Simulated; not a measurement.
The system is ZnAg in the L11 ordering, space group R-3m.

```yaml
crystal:
  lattice:
    - [3.97196, 1.92523, 1.92523]
    - [1.92523, 3.97196, 1.92523]
    - [1.92523, 1.92523, 3.97196]
  atoms:
    - { symbol: Ag, position: [0.00000, 0.00000, 0.00000] }
    - { symbol: Zn, position: [0.50000, 0.50000, 0.50000] }
```

Method: DFT PBE, scalar-relativistic, plane waves, PAW. Settings: cutoff 420 eV, 6×6×6 k-mesh, Methfessel-Paxton occupations, smearing width 0.2 eV, 12×12×12 scattering mesh, electron occupations off, 2×2×2 q-mesh. The structure is a hand-built model.

The structure was built from a prototype and need not be the compound's stable phase.

Q: What does the calculation give for the Eliashberg function α²F against phonon energy?

λ = 2∫α²F(ω)/ω dω weights soft modes most: the lower half of the spectrum holds 32 % of the area but 49 % of λ. Twice the integral of α²F/ω over this curve gives λ = 0.39, half of it from below 11.2 meV. Distinct peaks of the Eliashberg function α²F (α²F) stand at 7.29, 13.79, 15.55, 17.31 and 19.42 meV; the one at 15.6 meV is strongest.

The Eliashberg function α²F has structure finer than the step of the table below, so its rows give means over 1 meV, whole bins alone (the curve runs from 0.088 to 22.4 meV). Peaks (meV: height): α²F 7.3: 0.23, 13.8: 0.193, 15.6: 0.358, 17.3: 0.234, 19.4: 0.222; α²F tr 7.3: 0.267, 13.3: 0.181, 15.6: 0.296, 17.3: 0.191, 19.4: 0.157.

Table of Eliashberg function α²F by phonon energy; means over each step:

| phonon energy (meV) | α²F | α²F tr |
| --- | --- | --- |
| 1 | 2.5e-4 | 9.9e-5 |
| 2 | 0.00402 | 0.00220 |
| 3 | 0.0119 | 0.00925 |
| 4 | 0.0210 | 0.0205 |
| 5 | 0.0353 | 0.0383 |
| 6 | 0.0685 | 0.0802 |
| 7 | 0.166 | 0.201 |
| 8 | 0.135 | 0.148 |
| 9 | 0.0990 | 0.103 |
| 10 | 0.102 | 0.0995 |
| 11 | 0.127 | 0.122 |
| 12 | 0.149 | 0.143 |
| 13 | 0.169 | 0.170 |
| 14 | 0.165 | 0.144 |
| 15 | 0.221 | 0.187 |
| 16 | 0.160 | 0.133 |
| 17 | 0.184 | 0.149 |
| 18 | 0.0996 | 0.0839 |
| 19 | 0.0911 | 0.0653 |
| 20 | 0.135 | 0.102 |
| 21 | 0.0581 | 0.0430 |

The run (DFPT phonons and electron-phonon coupling, PBE, ZnAg, 2 atoms, k-mesh 6×6×6, cutoff 420 eV, q-mesh 2×2×2, dense mesh 12×12×12) took 71 s on 4 threads of Arm Neoverse V2, shared host.

[Logs are printed without paths, hosts, clocks, repeated set-up lines and the standing remarks that a program may print on its own settings, such as how far it seeks lower states.]

[Hosts, paths, dates, database ids (printed as entryN), source tags and the programs' standing remarks are cut or masked in the printed files.]
